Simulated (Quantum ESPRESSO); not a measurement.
# Carriers in Cu3TeBr (invented, antiperovskite type), part 4 of 7

Wanted: the gap, valleys, effective masses and constant-relaxation-time transport of Cu3TeBr (invented, antiperovskite type).

Quantum ESPRESSO 7.5; DFT PBE, scalar-relativistic, plane waves, SG15 norm-conserving pseudopotentials.

So far, gap on the ground-state mesh (eV): step 2 (a first look on a coarse mesh) 0.301; step 3 (relaxation) 1.33. The relaxed cell has a = 4.966 Å (conventional setting).

## Step 5: Band mesh and path

A mesh of 10×10×10 points at fixed density shows where the extrema lie and feeds the interpolation.

File nscf.in:

```
 &control
  verbosity = 'high'
    calculation='nscf',
    prefix='x',
    outdir='./tmp',
    pseudo_dir='./pseudo',
 /
 &system
  nbnd = 51
    ibrav=0,
    nat=5,
    ntyp=3,
    ecutwfc=80.0,
    occupations='fixed',
 /
 &electrons
  diago_full_acc = .true.
  diago_thr_init = 1.0d-9
    conv_thr=1.0d-12,
    mixing_beta=0.7,
    electron_maxstep=100,
 /
ATOMIC_SPECIES
 Br     79.9040  Br.upf
 Te    127.6000  Te.upf
 Cu     63.5460  Cu.upf
CELL_PARAMETERS angstrom
     4.966254401    0.000000000    0.000000000
     0.000000000    4.966254401    0.000000000
     0.000000000    0.000000000    4.966254401
ATOMIC_POSITIONS crystal
 Br     0.000000000   0.000000000   0.000000000
 Te     0.500000000   0.500000000   0.500000000
 Cu     0.500000000   0.500000000   0.000000000
 Cu     0.500000000   0.000000000   0.500000000
 Cu     0.000000000   0.500000000   0.500000000
K_POINTS automatic
 10 10 10 0 0 0
```

Launch:

```
> OMP_NUM_THREADS=1 mpirun -n 4 pw.x -nk 4 -in nscf.in > nscf.out
```

The program printed:

```text
[banner, memory and clock lines left out]
Program PWSCF v.7.5

     Atomic positions and unit cell read from directory:
     ./tmp/x.save/

     Message from routine setup:
     using ibrav=0 with symmetry is DISCOURAGED, use correct ibrav instead

     G-vector sticks info

     bravais-lattice index     =            0
     lattice parameter (alat)  =       9.3849  a.u.
     unit-cell volume          =     826.5773 (a.u.)^3
     number of atoms/cell      =            5
     number of atomic types    =            3
     number of electrons       =        80.00
     number of Kohn-Sham states=           51
     kinetic-energy cutoff     =      80.0000  Ry
     charge density cutoff     =     320.0000  Ry
     Exchange-correlation= PBE
                           (   1   4   3   4   0   0   0)

     celldm(1)=   9.384861  celldm(2)=   0.000000  celldm(3)=   0.000000
     celldm(4)=   0.000000  celldm(5)=   0.000000  celldm(6)=   0.000000

     crystal axes: (cart. coord. in units of alat)
               a(1) = (   1.000000   0.000000   0.000000 )
               a(2) = (   0.000000   1.000000   0.000000 )
               a(3) = (   0.000000   0.000000   1.000000 )

     reciprocal axes: (cart. coord. in units 2 pi/alat)
               b(1) = (  1.000000  0.000000  0.000000 )
               b(2) = (  0.000000  1.000000  0.000000 )
               b(3) = (  0.000000  0.000000  1.000000 )

     PseudoPot. # 1 for Br read from file:
     ./pseudo/Br.upf
     Pseudo is Norm-conserving, Zval =  7.0
     Using radial grid of  602 points,  6 beta functions with:
                l(1) =   0
                l(2) =   0
                l(3) =   1
                l(4) =   1
                l(5) =   2
                l(6) =   2

     PseudoPot. # 2 for Te read from file:
     ./pseudo/Te.upf
     Pseudo is Norm-conserving, Zval = 16.0
     Using radial grid of  602 points,  6 beta functions with:
                l(1) =   0
                l(2) =   0
                l(3) =   1
                l(4) =   1
                l(5) =   2
                l(6) =   2

     PseudoPot. # 3 for Cu read from file:
     ./pseudo/Cu.upf
     Pseudo is Norm-conserving, Zval = 19.0
     Using radial grid of  602 points,  6 beta functions with:
                l(1) =   0
                l(2) =   0
                l(3) =   1
                l(4) =   1
                l(5) =   2
                l(6) =   2

     atomic species   valence    mass     pseudopotential
     Br                7.00    79.90400     Br( 1.00)
     Te               16.00   127.60000     Te( 1.00)
     Cu               19.00    63.54600     Cu( 1.00)

     48 Sym. Ops., with inversion, found

   Cartesian axes

     site n.     atom                  positions (alat units)
         1        Br     tau(   1) = (   0.0000000   0.0000000   0.0000000  )
         2        Te     tau(   2) = (   0.5000000   0.5000000   0.5000000  )
         3        Cu     tau(   3) = (   0.5000000   0.5000000   0.0000000  )
         4        Cu     tau(   4) = (   0.5000000   0.0000000   0.5000000  )
         5        Cu     tau(   5) = (   0.0000000   0.5000000   0.5000000  )

   Crystallographic axes

     site n.     atom                  positions (cryst. coord.)
         1        Br     tau(   1) = (  0.0000000  0.0000000  0.0000000  )
         2        Te     tau(   2) = (  0.5000000  0.5000000  0.5000000  )
         3        Cu     tau(   3) = (  0.5000000  0.5000000  0.0000000  )
         4        Cu     tau(   4) = (  0.5000000  0.0000000  0.5000000  )
         5        Cu     tau(   5) = (  0.0000000  0.5000000  0.5000000  )

     number of k points=    56
                       cart. coord. in units 2pi/alat
        k(    1) = (   0.0000000   0.0000000   0.0000000), wk =   0.0020000
        k(    2) = (   0.0000000   0.0000000   0.1000000), wk =   0.0120000
        k(    3) = (   0.0000000   0.0000000   0.2000000), wk =   0.0120000
        k(    4) = (   0.0000000   0.0000000   0.3000000), wk =   0.0120000
        k(    5) = (   0.0000000   0.0000000   0.4000000), wk =   0.0120000
        k(    6) = (   0.0000000   0.0000000  -0.5000000), wk =   0.0060000
        [...]

                       cryst. coord.
        k(    1) = (   0.0000000   0.0000000   0.0000000), wk =   0.0020000
        k(    2) = (   0.0000000   0.0000000   0.1000000), wk =   0.0120000
        k(    3) = (   0.0000000   0.0000000   0.2000000), wk =   0.0120000
        k(    4) = (   0.0000000   0.0000000   0.3000000), wk =   0.0120000
        k(    5) = (   0.0000000   0.0000000   0.4000000), wk =   0.0120000
        k(    6) = (   0.0000000   0.0000000  -0.5000000), wk =   0.0060000
        [...]

     Dense  grid:    79885 G-vectors     FFT dimensions: (  54,  54,  54)

     Dynamical RAM for                 wfc:       7.77 MB

     Dynamical RAM for     wfc (w. buffer):       7.77 MB

     Dynamical RAM for           str. fact:       3.66 MB

     Dynamical RAM for           local pot:       0.00 MB

     Dynamical RAM for          nlocal pot:      13.72 MB

     Dynamical RAM for                qrad:       4.31 MB

     Dynamical RAM for          rho,v,vnew:       7.26 MB

     Dynamical RAM for           G-vectors:       5.18 MB

     Dynamical RAM for          h,s,v(r/c):       0.48 MB

     Dynamical RAM for          <psi|beta>:       0.07 MB

     Dynamical RAM for                 psi:      15.55 MB

     Dynamical RAM for                hpsi:      15.55 MB

     Dynamical RAM for      wfcinit/wfcrot:      15.61 MB

     The potential is recalculated from file :
     ./tmp/x.save/charge-density

     Starting wfcs are random

     Band Structure Calculation
     Davidson diagonalization with overlap

     Computing kpt #:     1  of    14 on this pool

     Computing kpt #:     2  of    14 on this pool

     Computing kpt #:     3  of    14 on this pool

     Computing kpt #:     4  of    14 on this pool

     Computing kpt #:     5  of    14 on this pool

     Computing kpt #:     6  of    14 on this pool

     Computing kpt #:     7  of    14 on this pool

     Computing kpt #:     8  of    14 on this pool

     Computing kpt #:     9  of    14 on this pool

     Computing kpt #:    10  of    14 on this pool

     Computing kpt #:    11  of    14 on this pool

     Computing kpt #:    12  of    14 on this pool

     Computing kpt #:    13  of    14 on this pool

     Computing kpt #:    14  of    14 on this pool

     ethr =  1.00E-09,  avg # of iterations = 58.7

     End of band structure calculation

          k = 0.0000 0.0000 0.0000 (  9939 PWs)   bands (ev):

  -103.9298-103.9297-103.9297 -61.5147 -61.5147 -61.5147 -61.2608 -61.2608
   -61.2608 -61.2607 -61.2607 -61.2607 -29.6920 -29.6920 -29.6471 -29.6471
   -29.6471  -6.1442  -4.7748   4.0013   4.0013   4.0013   5.2496   5.2496
     5.2496   5.4213   5.4213   5.5066   5.7299   5.7299   5.9538   5.9538
     5.9538   6.0297   6.0297   6.0297   6.1468   6.1468   6.1468   6.2007
     8.6203   8.6203   8.8931  14.4722  14.4722  14.4722  15.2068  15.2068
    15.2068  15.5615  15.5615

          k = 0.0000 0.0000 0.1000 (  9955 PWs)   bands (ev):

  -103.9298-103.9297-103.9297 -61.5147 -61.5147 -61.5147 -61.2608 -61.2608
   -61.2608 -61.2607 -61.2607 -61.2607 -29.6920 -29.6918 -29.6471 -29.6471
   -29.6471  -6.1369  -4.7640   3.7358   3.9931   3.9931   5.2469   5.2469
     5.2522   5.3332   5.4224   5.5597   5.7327   5.7438   5.9262   5.9262
     5.9539   5.9965   5.9965   6.0274   6.1940   6.2352   6.2433   6.2433
     8.6430   8.7821   9.1561  14.0304  14.0605  14.0605  15.0062  15.0062
    15.0189  15.6042  16.1812

          k = 0.0000 0.0000 0.2000 ( 10015 PWs)   bands (ev):

  -103.9298-103.9297-103.9297 -61.5148 -61.5147 -61.5147 -61.2608 -61.2608
   -61.2608 -61.2607 -61.2607 -61.2607 -29.6920 -29.6910 -29.6471 -29.6470
   -29.6470  -6.1177  -4.7348   3.2164   3.9723   3.9723   5.0331   5.2347
     5.2347   5.2590   5.4253   5.6742   5.7827   5.8223   5.8467   5.8467
     5.9539   6.0215   6.0467   6.0467   6.1743   6.3457   6.3705   6.3705
     8.7072   9.1072   9.9685  13.2949  13.5064  13.5064  14.5832  14.6105
    14.6105  15.7316  16.8786

          k = 0.0000 0.0000 0.3000 ( 10003 PWs)   bands (ev):

  -103.9298-103.9297-103.9297 -61.5148 -61.5147 -61.5147 -61.2608 -61.2608
   -61.2608 -61.2607 -61.2607 -61.2607 -29.6920 -29.6901 -29.6471 -29.6470
   -29.6470  -6.0940  -4.6970   2.7283   3.9477   3.9477   4.7543   5.2116
     5.2116   5.2675   5.4284   5.7433   5.7960   5.7960   5.8384   5.8970
     5.9539   6.0139   6.1347   6.1347   6.1428   6.4126   6.4605   6.4605
     8.7988   9.4943  11.1313  12.6507  13.1091  13.1091  14.1175  14.1712
    14.1712  15.9394  17.3158

     [... levels at further points cut ...]
          k =-0.5000-0.5000-0.5000 (  9952 PWs)   bands (ev):

  -103.9297-103.9297-103.9297 -61.5158 -61.5144 -61.5144 -61.2612 -61.2612
   -61.2612 -61.2603 -61.2603 -61.2603 -29.6876 -29.6876 -29.6468 -29.6468
   -29.6468  -6.0220  -4.1928   2.1664   2.1664   2.1664   5.0905   5.0905
     5.0905   5.5350   5.5350   5.5350   5.6556   5.6556   5.6556   5.8589
     6.1006   6.1006   6.1046   6.1046   6.1046   6.6838   6.6838   6.6838
    11.1956  11.1956  11.1956  14.1351  14.1351  14.1351  14.6324  14.6324
    16.2112  16.4572  18.4390

     highest occupied, lowest unoccupied level (ev):     7.2406    8.5661

     XML data file, pseudopotentials, collected wavefunctions
```

Run time: 2.7 min. Hardware: 4 MPI ranks of Arm Neoverse V2, shared host; peak memory 0.11 GiB; 11 min of CPU time.

This step gave:

```
gap on the band mesh : 1.325 eV
```

[end of part 4 of 7]

[Launcher and loader lines and one remark on files are left out of these logs.]

[Logs are printed without paths, hosts, clocks, repeated set-up lines and the standing remarks that a program may print on its own settings, such as how far it seeks lower states.]

[Hosts, paths, dates, database ids (printed as entryN), source tags and the programs' standing remarks are cut or masked in the printed files.]
